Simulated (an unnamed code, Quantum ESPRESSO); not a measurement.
# Calculated records

Evanescent states of CaO, rock salt type, lattice constant set to 4.743 Å. Symmetry: Fm-3m, No. 225, cubic system. Conventional cell: a = 4.743 Å, b = 4.743 Å, c = 4.743 Å, α = 90.00°, β = 90.00°, γ = 90.00°. Ca has 6 O at 2.37 Å nearest. Nearest to O lie 6 Ca at 2.37 Å. Farther neighbours and most contacts between anions are not listed. The calculation used plane-wave DFT, LDA, PseudoDojo norm-conserving pseudopotentials (and 2 further levels or steps) in Quantum ESPRESSO 7.5 and the unnamed code, with cutoff 72 Ry, fixed occupations, nbnd 20, SCF threshold 1.00e-9 Ry, dojo-sr-lda-0.4.1-standard potentials, 8×8×6 k-mesh in one of its runs. The gap on the SCF mesh is 3.47 eV, the smallest κ at mid-gap among the four k points, at the zone centre is 0.295 Å⁻¹ and the peak of the smallest κ in the stop band at the zone centre is 0.309 Å⁻¹. The peak of the smallest κ in the stop band at (1/2, 0) is 0.586 Å⁻¹. The peak of the smallest κ in the stop band at (1/2, 1/2) is 0.380 Å⁻¹ and the peak of the smallest κ in the stop band at (1/4, 0) is 0.403 Å⁻¹. The energy of the peak at the zone centre, over the highest filled level is 2.53 eV. The peak at the zone centre by the unnamed code is 0.309 Å⁻¹. With a gap of 3.47 eV on the mesh, the smallest κ at mid-gap among the four k points, at the zone centre is 0.295 Å⁻¹ (LDA, PseudoDojo norm-conserving). For a barrier with the Fermi level at mid-gap the slowest state found, at the zone centre, loses a factor of ten in probability every 3.9 Å or so. A semilocal gap is too small, often by a third to a half and by more in narrow-gap crystals, so real barriers decay faster.

Wall times in the study that this comes from, which may hold more runs than are used here (LDA, CaO, 4 atoms), on shared hosts:

| program | run | k-mesh | cutoff | hardware | runs | wall time |
| --- | --- | --- | --- | --- | --- | --- |
| unnamed code | SCF and transmission | 8×8×6 | 420 eV | 2 threads of Arm Neoverse N1 | 1 | 23 s |

Each time is that of one step. Some steps read the files of earlier runs, which need not all be listed here.

[Hosts, paths, dates, database ids (printed as entryN), source tags and the programs' standing remarks are cut or masked in the printed files.]

[Maps of the electrostatic potential energy from the unnamed code leave out the sawtooth potential of an applied field or a dipole correction, so their vacuum need not be flat; planar profiles and work functions include it.]
